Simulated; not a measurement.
# 2H-MoSSe 3 layers, 2H (AA'): dipole of the cell against applied field, fitted and tested on a withheld row

System: 2H-MoSSe 3 layers, 2H (AA'), 3 Se, 3 Mo and 3 S in the cell. Cell as run: a = 3.214, b = 3.214, c = 33.661 Å, angles 90.0, 90.0, 120.0°, 9 atoms. From the study “3-layer 2H-MoSSe (2H stacking) in a perpendicular field”.

Method: plane-wave DFT, PBE-D3(BJ), built-in PAW; response to a field along the normal, atoms held. The program's warnings: xc potential rough in thin density. Semilocal functionals give gaps that are too small, and excitons are not included. Spin-orbit coupling is left out, which matters for the bands of elements this heavy.

Results; the value marked ? is withheld:

```tsv
applied field (V/Å)	dipole of the cell (e·Å)
-0.4	-0.4218
-0.3	-0.3416
-0.2	?
-0.1	-0.1811
-0.05	-0.1409
0	-0.1004
0.05	-0.0595
0.1	-0.0179
0.2	0.0673
0.3	0.1540
0.4	0.2414
```

Choose a law, fit it, and give the withheld dipole of the cell (applied field = -0.2 V/Å).

**Law.** In a weak field the induced dipole is proportional to the field, so the points should lie on a straight line whose intercept is the permanent dipole. In symbols, p = c0 + c1 F, with dipole of the cell in e·Å.

**Fit.** Least squares on 10 rows: the means are 0.02 for F and -0.08005 for the value; the sums about the means are Sxx = 0.561 and Sxy = 0.46382. So c1 = Sxy/Sxx = 0.826774 and c0 = -0.08005 − c1 × 0.02 = -0.096585.

```tsv
applied field (V/Å)	computed	fit	computed − fit
-0.4	-0.4218	-0.42729	0.00549
-0.3	-0.3416	-0.34462	0.00302
-0.1	-0.1811	-0.17926	-0.00184
-0.05	-0.1409	-0.13792	-0.00298
0	-0.1004	-0.09659	-0.00381
0.05	-0.0595	-0.05525	-0.00425
0.1	-0.0179	-0.01391	-0.00399
0.2	0.0673	0.06877	-0.00147
0.3	0.1540	0.15145	0.00255
0.4	0.2414	0.23412	0.00728
```

The slope, 0.827 e Å²/V, is the response of the cell; times 14.40 eV Å it is a polarisability volume α of 11.9 Å³. Over the cell's area of 8.944 Å², 4πα/A = 16.7 Å, which in a slab model is d (1 − 1/ε).

**Prediction.** At applied field = -0.2 V/Å the law predicts -0.26194 e·Å. The computed value is -0.2614 e·Å, 0.00054 above the prediction (0.2 % of it). The row lies between fitted rows, so this is an interpolation. The miss is smaller than the rms residual of the fit, 0.00402.

Measured cost of this study's runs, whether or not they are used above (PBE-D3(BJ), MoSeS, 9 atoms, k-mesh 18×18×1, cutoff 420 eV), all on 4 threads of Arm Neoverse V1, shared host:

| run | runs | wall time |
| --- | --- | --- |
| SCF, bands and DOS | 1 | 47 s |
| SCF and bands | 10 | 53 to 58 s each |

[Logs are printed without paths, hosts, clocks, repeated set-up lines and the standing remarks that a program may print on its own settings, such as how far it seeks lower states.]

[Hosts, paths, dates, database ids (printed as entryN), source tags and the programs' standing remarks are cut or masked in the printed files.]

[Maps of the electrostatic potential energy from the program leave out the sawtooth potential of an applied field or a dipole correction, so their vacuum need not be flat; planar profiles and work functions include it.]
